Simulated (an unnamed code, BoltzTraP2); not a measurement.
## Strain and the band edges of AlBP2 (invented, CuAu-ordered zincblende type)

Aim: how do the band edges of AlBP2 (invented, CuAu-ordered zincblende type) move and split under small strains? The cell was relaxed beforehand at this level; its volume lies 6.2 % over that of the starting entry.

Method: DFT PBEsol, scalar-relativistic, plane waves, PAW, in the unnamed code.

## Step 1: Set-up

The structure is tetragonal, space group P-4m2 (No. 115). Conventional cell: a = 3.469 Å, b = 3.469 Å, c = 5.217 Å, α = 90.00°, β = 90.00°, γ = 90.00°. Nearest to B lie 4 P at 2.04 Å. Al has 4 P at 2.31 Å nearest. P has 2 B at 2.04 Å and 2 Al at 2.31 Å nearest. Farther neighbours are not listed.

## Step 2: Tighter thresholds

The runs that follow take small differences, which need a base closer to rest than an ordinary relaxation gives.

The input, input.yaml:

```yaml
crystal:
  lattice:
    - [3.4693702227, 0.0, 0.0]
    - [0.0, 3.4693702227, 0.0]
    - [0.0, 0.0, 5.2167825607]
  atoms:
    - { symbol: B, position: [0.0, 0.0, 0.0] }
    - { symbol: Al, position: [0.5, 0.5, 0.5] }
    - { symbol: P, position: [0.0, 0.5, 0.2067342793] }
    - { symbol: P, position: [0.5, 0.0, 0.7932657207] }
kpoints:
  mp_grid: { grid: [10, 10, 8] }
hamiltonian:
  xc: pbesol
scf:
  occupations: { method: fixed }
output:
  forces: true
  stress: true
  eigenvalues: true
relax:
  adjacent_minimum: "off"
  f_tol: 0.001
  max_steps: 60
  cell: { stress_tol: 0.01 }
```

The run is started by

```console
> dft run input.yaml --threads 2 --pin off --max-ram 5120MiB --backend cpu --events-out ev --progress --plain --runs-dir out
```

Numbers of over 12 decimals in the logs are rounded to 6 here.

Log:

```text
Engine: dft, x86_64-unknown-linux-gnu
Pseudopotentials: kind: paw
Pseudopotential: B, paw, valence charge 3, recommended cutoff 420 eV (normal), B.paw
Pseudopotential: Al, paw, valence charge 3, recommended cutoff 420 eV (normal), Al.paw
Pseudopotential: P, paw, valence charge 5, recommended cutoff 420 eV (normal), P.paw
Functional definition: PBEsol
  exchange = pbesol_x
[...]
F+E_penalty+E_count = -2158.28272769 eV   max|allowed force component| = 1.631e-4 eV/Å   (the final SCF, on the basis selected at the relaxed cell)
  cell:  # Å, volume = 62.7818 Å³
    - [3.469023, 0.0, 0]
    - [0.0, 3.469023, 0.0]
    - [0, 0.0, 5.216985]
  atoms:
    - { symbol: B, position: [0, 0.0, 0] }
    - { symbol: Al, position: [0.5, 0.5, 0.500000] }
    - { symbol: P, position: [0, 0.5, 0.206694] }
    - { symbol: P, position: [0.5, 0.0, 0.793306] }
[key lines of the parts left out:]
SCF converged after 6 iterations
Free energy (F): -2158.282728 eV
Fermi energy:    7.466850 eV
P = ⅓ Tr σ = -0.0004 GPa (-0.004 kbar)
```

The job ended after 14 s (2 threads of AMD EPYC 7R43, shared host; peak memory 0.43 GiB; 28 s of CPU time).

Little changed from the start: no atom moved by 0.005 Å and no cell edge by 0.1 %.

This step gave:

```yaml
free_energy: -2158.2827 eV
pressure: -3.68e-4 GPa
energy_per_atom: -539.5707 eV
volume_per_atom: 15.70 Å³
vbm_k: 0, 0, 0
cbm_k: 0.4, 0.4, 0
gap_on_the_ground_state_mesh: 0.5184 eV
direct_gap_on_the_ground_state_mesh: 0.5920 eV
```

## Step 3: Curvature at the band edges

The curvature is taken from levels at small steps around each extremum, in 13 directions and at two step lengths.

The input, input.yaml:

```yaml
crystal:
  lattice:
    - [3.4690233601, 0.0, 0.0]
    - [0.0, 3.4690233601, 0.0]
    - [0.0, 0.0, 5.2169845813]
  atoms:
    - { symbol: B, position: [0.0, 0.0, 0.0] }
    - { symbol: Al, position: [0.5, 0.5, 0.5] }
    - { symbol: P, position: [0.0, 0.5, 0.2066937654] }
    - { symbol: P, position: [0.5, 0.0, 0.7933062346] }
kpoints:
  mp_grid: { grid: [10, 10, 8] }
hamiltonian:
  xc: pbesol
scf:
  occupations: { method: gaussian, width: 0.01 }
  n_extra_bands: 10
output:
  eigenvalues: true
  eigenstates:
    kpoints:
      - [0.419478409, 0.419478409, 0.0]
      - [0.423895307, 0.419478409, 0.0]
      - [0.419478409, 0.423895307, 0.0]
      - [0.419478409, 0.419478409, 0.006642471]
      - [0.422601628, 0.422601628, 0.0]
      - [0.422601628, 0.416355191, 0.0]
      - [0.422601628, 0.419478409, 0.004696936]
      - [0.422601628, 0.419478409, -0.004696936]
      [... 257 more points cut here ...]
checkpoint:
  read: start.run
  write: ck
  compress: false
  write_wavefunctions: false
  write_every: 100000
```

Log:

```text
Warning: checkpoint.read: basis.xc_grid differs: saved 2, current 1 (points along each axis for each point of the dense box; where the key is left out runs that use forces, runs that use the stress, dielectric runs by a finite field, finite-displacement phonons, runs of phonons.displacement_patterns under a GGA or a meta-GGA, phonons by method: dfpt, dielectric runs by the response, runs on support functions, runs on [...]
[...]
--- Band table (eV; the first three rows and the last of 105) ---
  k-point 0: bands = [... 4 lower, 3.6205, 6.8274, 7.4668, 7.4668, 8.0588, 8.4191, 10.7817, 10.8197, ... 6 higher]
  k-point 1: bands = [... 4 lower, 3.6515, 6.4364, 7.2966, 7.2966, 8.0977, 8.5762, 10.6547, 11.0930, ... 6 higher]
  k-point 2: bands = [... 4 lower, 3.7321, 5.5554, 6.9382, 6.9382, 8.2223, 8.8638, 10.4828, 11.7527, ... 6 higher]
  k-point 104: bands = [... 4 lower, 2.5104, 2.5810, 2.8875, 2.8875, 11.2703, 11.2703, 11.4100, 12.6586, ... 6 higher]
[key lines of the parts left out:]
SCF converged after 6 iterations
Free energy (F): -2158.282750 eV
Fermi energy:    7.725959 eV
```

The job ended after 13 s (2 threads; peak memory 0.47 GiB).

This step gave:

- gap: 0.503 eV
- least direct gap at the extrema: 0.592 eV

Principal masses from central differences at 0.008 and 0.03 1/Å; none where several bands meet, where no mass tensor could be fitted or where the gap at the point is too small for a parabola. Band extrema:

| band | point | k1 | k2 | k3 | valleys in the zone | degeneracy | E - E_VBM (eV) | direct gap there (eV) | m1 (m_e) | m2 (m_e) | m3 (m_e) | DOS mass of one valley (m_e) | conductivity mass (m_e) | non-parabolicity (1/eV) |
| --- | --- | --- | --- | --- | --- | --- | --- | --- | --- | --- | --- | --- | --- | --- |
| conduction | Γ-M 0.84 | 0.4195 | 0.4195 | 0 | 4 | 1 | 0.503 | 3.459 | 0.375 | 0.377 | 0.597 | 0.438 | 0.429 | - |
| conduction | Γ | 0 | 0 | 0 | 1 | 1 | 0.592 | 0.592 | 0.273 | 0.273 | 2.43 | 0.566 | 0.388 | - |
| conduction | R | 0 | -0.5 | -0.5 | 2 | 1 | 1.201 | 1.732 | 0.22 | 0.234 | 0.512 | 0.298 | 0.278 | - |
| valence | Γ | 0 | 0 | 0 | 1 | 2 | 0 | 0.592 | - | - | - | - | - | - |
| valence | R | 0 | -0.5 | -0.5 | 2 | 1 | -0.5302 | 1.732 | 0.16 | 5.22 | 5.4 | 1.65 | 0.454 | - |

The refined gap is 0.503 eV, 15 meV under the value on the ground-state mesh, which misses an extremum.

## Step 4: Strained cell: uniform, +0.5 %

Uniform scaling of the cell gives the volume potentials and the stiffness against it.

The cell differs from the one that the last finished run ended in (a 3.469 → 3.486 Å, b 3.469 → 3.486 Å, c 5.217 → 5.243 Å).

The input, input.yaml:

```yaml
crystal:
  lattice:
    - [3.4863684769, 0.0, 0.0]
    - [0.0, 3.4863684769, 0.0]
    - [0.0, 0.0, 5.2430695042]
  atoms:
    - { symbol: B, position: [0.0, 0.0, 0.0] }
    - { symbol: Al, position: [0.5, 0.5, 0.5] }
    - { symbol: P, position: [0.0, 0.5, 0.2066937654] }
    - { symbol: P, position: [0.5, 0.0, 0.7933062346] }
kpoints:
  mp_grid: { grid: [8, 8, 6] }
hamiltonian:
  xc: pbesol
scf:
  occupations: { method: gaussian, width: 0.01 }
  n_extra_bands: 8
output:
  forces: true
  stress: true
  eigenvalues: true
  eigenstates:
    kpoints:
      - [-0.419478409, -0.419478409, 0.0]
      - [-0.419478409, 0.419478409, 0.0]
      - [0.0, 0.0, 0.0]
      - [0.0, 0.5, 0.5]
      - [0.5, 0.0, 0.5]
      - [0.0, 0.0, 0.0]
  write_potential: true
  volumetric_format: npy
relax:
  adjacent_minimum: "off"
  f_tol: 0.002
  max_steps: 30
```

Log:

```text
[...]
k-point 59: bands = [... 4 lower, 2.4075, 2.4849, 2.7785, 2.7785, 11.0918, 11.0918, 11.2428, 12.4299, ... 4 higher]
--- Relaxed structure (3 steps of the walk, 3 accepted, 0 SCFs on fresh bases) ---
  F+E_penalty+E_count = -2158.27588102 eV   max|allowed force component| = 1.576e-6 eV/Å
  atoms:
    - { symbol: B, position: [0, 0.0, 0.0] }
    - { symbol: Al, position: [0.5, 0.5, 0.5] }
    - { symbol: P, position: [0, 0.5, 0.206976] }
    - { symbol: P, position: [0.5, 0.0, 0.793024] }
[key lines of the parts left out:]
SCF converged after 6 iterations
Free energy (F): -2158.275881 eV
Fermi energy:    7.590560 eV
P = ⅓ Tr σ = -1.6804 GPa (-16.804 kbar)
```

It took 8.6 s on 2 threads; peak memory 0.44 GiB.

No atom moved by 0.005 Å in the relaxation.

From the run's Fermi level; bands 1 to 8 are filled. Levels at the listed points:

| k1 | k2 | k3 | band 6 (eV) | band 7 (eV) | band 8 (eV) | band 9 (eV) | band 10 (eV) | band 11 (eV) |
| --- | --- | --- | --- | --- | --- | --- | --- | --- |
| -0.4195 | -0.4195 | 0 | -4.38 | -3.89 | -3.22 | 0.2355 | 1.044 | 1.139 |
| -0.4195 | 0.4195 | 0 | -4.38 | -3.89 | -3.22 | 0.2355 | 1.044 | 1.139 |
| 0 | 0 | 0 | -0.9425 | -0.3099 | -0.3099 | 0.3213 | 0.6621 | 3.013 |
| 0 | 0.5 | 0.5 | -2.26 | -2.176 | -0.8329 | 0.8635 | 2.395 | 2.817 |
| 0.5 | 0 | 0.5 | -2.26 | -2.176 | -0.8329 | 0.8635 | 2.395 | 2.817 |
| 0 | 0 | 0 | -0.9425 | -0.3099 | -0.3099 | 0.3213 | 0.6621 | 3.013 |

The pressure is -1.68 GPa.

## Step 5: Strained cell: uniform, -0.5 %

The same strain reversed: the difference of the two runs gives the linear term.

The cell differs from the one that the last finished run ended in (a 3.486 → 3.452 Å, b 3.486 → 3.452 Å, c 5.243 → 5.191 Å).

Edit input.yaml of step 4 so:

```diff
@@ -2,5 +2,5 @@
   lattice:
-    - [3.4863684769, 0.0, 0.0]
-    - [0.0, 3.4863684769, 0.0]
-    - [0.0, 0.0, 5.2430695042]
+    - [3.4516782433, 0.0, 0.0]
+    - [0.0, 3.4516782433, 0.0]
+    - [0.0, 0.0, 5.1908996584]
   atoms:
```

Log:

```text
[...]
Crystal: 4 atoms, lattice volume = 61.845 Å³
Basis set: ecut = 420 eV, 1221 PW (Γ), exchange–correlation on 48×48×72 points (8 copies of the dense FFT grid, shifted against one another)
Bands: 16, of which v1, the nominal top of the filled ones, is band 8 counted from 1 (7 counted from 0)
Symmetry: 8 space group operations
[...]
--- Relaxed structure (3 steps of the walk, 3 accepted, 0 SCFs on fresh bases) ---
  F+E_penalty+E_count = -2158.27559349 eV   max|allowed force component| = 2.850e-6 eV/Å
  atoms:
    - { symbol: B, position: [0, 0.0, 0.0] }
    - { symbol: Al, position: [0.500000, 0.500000, 0.500000] }
    - { symbol: P, position: [0, 0.500000, 0.206423] }
    - { symbol: P, position: [0.500000, 0.0, 0.793577] }
[key lines of the parts left out:]
SCF converged after 6 iterations
Free energy (F): -2158.275593 eV
Fermi energy:    7.926036 eV
P = ⅓ Tr σ = 1.8164 GPa (18.164 kbar)
```

Run time: 7.8 s. Hardware: 2 threads; peak memory 0.43 GiB; 15 s of CPU time.

No atom moved by 0.005 Å in the relaxation.

From the run's Fermi level; bands 1 to 8 are filled. Levels at the listed points:

| k1 | k2 | k3 | band 6 (eV) | band 7 (eV) | band 8 (eV) | band 9 (eV) | band 10 (eV) | band 11 (eV) |
| --- | --- | --- | --- | --- | --- | --- | --- | --- |
| -0.4195 | -0.4195 | 0 | -4.471 | -3.964 | -3.27 | 0.1902 | 1.026 | 1.125 |
| -0.4195 | 0.4195 | 0 | -4.471 | -3.964 | -3.27 | 0.1902 | 1.026 | 1.125 |
| 0 | 0 | 0 | -0.9147 | -0.2684 | -0.2684 | 0.2828 | 0.6609 | 3.037 |
| 0 | 0.5 | 0.5 | -2.278 | -2.191 | -0.8061 | 0.9601 | 2.525 | 2.832 |
| 0.5 | 0 | 0.5 | -2.278 | -2.191 | -0.8061 | 0.9601 | 2.525 | 2.832 |
| 0 | 0 | 0 | -0.9147 | -0.2684 | -0.2684 | 0.2828 | 0.6609 | 3.037 |

The pressure is 1.82 GPa.

## Step 6: Strained cell: along x, +0.5 %

A stretch along x gives the potentials and stresses for that axis.

The cell differs from the one that the last finished run ended in (a 3.452 → 3.486 Å, b 3.452 → 3.469 Å, c 5.191 → 5.217 Å).

Edit input.yaml of step 5 so:

```diff
@@ -2,5 +2,5 @@
   lattice:
-    - [3.4516782433, 0.0, 0.0]
-    - [0.0, 3.4516782433, 0.0]
-    - [0.0, 0.0, 5.1908996584]
+    - [3.4863684769, 0.0, 0.0]
+    - [0.0, 3.4690233601, 0.0]
+    - [0.0, 0.0, 5.2169845813]
   atoms:
```

Log:

```text
[...]
Crystal: 4 atoms, lattice volume = 63.096 Å³
Basis set: ecut = 420 eV, 1237 PW (Γ), exchange–correlation on 48×48×72 points (8 copies of the dense FFT grid, shifted against one another)
Bands: 16, of which v1, the nominal top of the filled ones, is band 8 counted from 1 (7 counted from 0)
Symmetry: 4 space group operations
[...]
k-point 99: bands = [... 4 lower, 2.4779, 2.5450, 2.8489, 2.8498, 11.2169, 11.2426, 11.3726, 12.6048, ... 4 higher]
--- Relaxed structure (3 steps of the walk, 3 accepted, 0 SCFs on fresh bases) ---
  F+E_penalty+E_count = -2158.27984614 eV   max|allowed force component| = 3.582e-4 eV/Å
  atoms:
    - { symbol: B, position: [0, 0.0, -7.450753866887044e-5] }
    - { symbol: Al, position: [0.5, 0.5, 0.499637] }
    - { symbol: P, position: [0, 0.5, 0.207052] }
    - { symbol: P, position: [0.5, 0.0, 0.793386] }
[key lines of the parts left out:]
SCF converged after 6 iterations
Free energy (F): -2158.279846 eV
Fermi energy:    7.706991 eV
P = ⅓ Tr σ = -0.5327 GPa (-5.327 kbar)
```

The job ended after 12 s (2 threads; peak memory 0.48 GiB; 23 s of CPU time).

No atom moved by 0.005 Å in the relaxation.

From the run's Fermi level; bands 1 to 8 are filled. Levels at the listed points:

| k1 | k2 | k3 | band 6 (eV) | band 7 (eV) | band 8 (eV) | band 9 (eV) | band 10 (eV) | band 11 (eV) |
| --- | --- | --- | --- | --- | --- | --- | --- | --- |
| -0.4195 | -0.4195 | 0 | -4.411 | -3.915 | -3.239 | 0.2217 | 1.037 | 1.136 |
| -0.4195 | 0.4195 | 0 | -4.411 | -3.915 | -3.239 | 0.2217 | 1.037 | 1.136 |
| 0 | 0 | 0 | -0.929 | -0.3394 | -0.2827 | 0.2827 | 0.6466 | 3.006 |
| 0 | 0.5 | 0.5 | -2.262 | -2.186 | -0.8779 | 0.8666 | 2.465 | 2.812 |
| 0.5 | 0 | 0.5 | -2.255 | -2.167 | -0.8143 | 0.9197 | 2.449 | 2.826 |
| 0 | 0 | 0 | -0.929 | -0.3394 | -0.2827 | 0.2827 | 0.6466 | 3.006 |

## Step 7: Strained cell: along x, -0.5 %

The same strain reversed: the difference of the two runs gives the linear term.

The cell differs from the one that the last finished run ended in (a 3.486 → 3.452 Å).

Edit input.yaml of step 6 so:

```diff
@@ -2,3 +2,3 @@
   lattice:
-    - [3.4863684769, 0.0, 0.0]
+    - [3.4516782433, 0.0, 0.0]
     - [0.0, 3.4690233601, 0.0]
```

Log:

```text
[...]
Crystal: 4 atoms, lattice volume = 62.468 Å³
Basis set: ecut = 420 eV, 1237 PW (Γ), exchange–correlation on 48×48×72 points (8 copies of the dense FFT grid, shifted against one another)
Bands: 16, of which v1, the nominal top of the filled ones, is band 8 counted from 1 (7 counted from 0)
Symmetry: 4 space group operations
[...]
--- Relaxed structure (3 steps of the walk, 3 accepted, 0 SCFs on fresh bases) ---
  F+E_penalty+E_count = -2158.27970483 eV   max|allowed force component| = 3.667e-4 eV/Å
  atoms:
    - { symbol: B, position: [0, 0.0, 9.352719938536925e-5] }
    - { symbol: Al, position: [0.500000, 0.500000, 0.500362] }
    - { symbol: P, position: [0, 0.500000, 0.206340] }
    - { symbol: P, position: [0.500000, 0.0, 0.793205] }
[key lines of the parts left out:]
SCF converged after 6 iterations
Free energy (F): -2158.279705 eV
Fermi energy:    7.829089 eV
P = ⅓ Tr σ = 0.5704 GPa (5.704 kbar)
```

Elapsed: 12 s, on 2 threads; peak memory 0.48 GiB; 24 s of CPU time.

Hardly anything moved in the relaxation; the energy changed by under 0.2 meV an atom.

From the run's Fermi level; bands 1 to 8 are filled. Levels at the listed points:

| k1 | k2 | k3 | band 6 (eV) | band 7 (eV) | band 8 (eV) | band 9 (eV) | band 10 (eV) | band 11 (eV) |
| --- | --- | --- | --- | --- | --- | --- | --- | --- |
| -0.4195 | -0.4195 | 0 | -4.462 | -3.96 | -3.273 | 0.1824 | 1.011 | 1.109 |
| -0.4195 | 0.4195 | 0 | -4.462 | -3.96 | -3.273 | 0.1824 | 1.011 | 1.109 |
| 0 | 0 | 0 | -0.9519 | -0.3188 | -0.2596 | 0.2916 | 0.6663 | 3.016 |
| 0 | 0.5 | 0.5 | -2.299 | -2.203 | -0.782 | 0.9331 | 2.431 | 2.818 |
| 0.5 | 0 | 0.5 | -2.305 | -2.222 | -0.8469 | 0.8816 | 2.45 | 2.8 |
| 0 | 0 | 0 | -0.9519 | -0.3188 | -0.2596 | 0.2916 | 0.6663 | 3.016 |

## Step 8: Strained cell: along z, +0.5 %

A stretch along z gives the potentials and stresses for that axis.

The cell differs from the one that the last finished run ended in (a 3.452 → 3.469 Å, c 5.217 → 5.243 Å).

Edit input.yaml of step 7 so:

```diff
@@ -2,5 +2,5 @@
   lattice:
-    - [3.4516782433, 0.0, 0.0]
+    - [3.4690233601, 0.0, 0.0]
     - [0.0, 3.4690233601, 0.0]
-    - [0.0, 0.0, 5.2169845813]
+    - [0.0, 0.0, 5.2430695042]
   atoms:
```

Log:

```text
[...]
Crystal: 4 atoms, lattice volume = 63.096 Å³
Basis set: ecut = 420 eV, 1237 PW (Γ), exchange–correlation on 48×48×72 points (8 copies of the dense FFT grid, shifted against one another)
Bands: 16, of which v1, the nominal top of the filled ones, is band 8 counted from 1 (7 counted from 0)
Symmetry: 8 space group operations
[...]
k-point 59: bands = [... 4 lower, 2.4732, 2.5577, 2.8551, 2.8551, 11.1731, 11.1731, 11.3172, 12.5382, ... 4 higher]
--- Relaxed structure (1 steps of the walk, 1 accepted, 0 SCFs on fresh bases) ---
  F+E_penalty+E_count = -2158.27967526 eV   max|allowed force component| = 1.163e-3 eV/Å
  atoms:
    - { symbol: B, position: [0.0, 0.0, 0.0] }
    - { symbol: Al, position: [0.5, 0.5, 0.5] }
    - { symbol: P, position: [0.0, 0.5, 0.2066937654] }
    - { symbol: P, position: [0.5, 0.0, 0.7933062346] }
[key lines of the parts left out:]
SCF converged after 6 iterations
Free energy (F): -2158.279675 eV
Fermi energy:    7.703920 eV
P = ⅓ Tr σ = -0.6262 GPa (-6.262 kbar)
```

Run time: 3.8 s. Hardware: 2 threads; peak memory 0.43 GiB; 7.2 s of CPU time.

From the run's Fermi level; bands 1 to 8 are filled. Levels at the listed points:

| k1 | k2 | k3 | band 6 (eV) | band 7 (eV) | band 8 (eV) | band 9 (eV) | band 10 (eV) | band 11 (eV) |
| --- | --- | --- | --- | --- | --- | --- | --- | --- |
| -0.4195 | -0.4195 | 0 | -4.423 | -3.928 | -3.247 | 0.2043 | 1.026 | 1.12 |
| -0.4195 | 0.4195 | 0 | -4.423 | -3.928 | -3.247 | 0.2043 | 1.026 | 1.12 |
| 0 | 0 | 0 | -0.9581 | -0.2805 | -0.2805 | 0.3379 | 0.6899 | 3.031 |
| 0 | 0.5 | 0.5 | -2.295 | -2.205 | -0.7937 | 0.8844 | 2.387 | 2.815 |
| 0.5 | 0 | 0.5 | -2.295 | -2.205 | -0.7937 | 0.8844 | 2.387 | 2.815 |
| 0 | 0 | 0 | -0.9581 | -0.2805 | -0.2805 | 0.3379 | 0.6899 | 3.031 |

[end of part 1 of 2]

[Launcher and loader lines and one remark on files are left out of these logs.]

[Logs are printed without paths, hosts, clocks, repeated set-up lines and the standing remarks that a program may print on its own settings, such as how far it seeks lower states.]

[Hosts, paths, dates, database ids (printed as entryN), source tags and the programs' standing remarks are cut or masked in the printed files.]
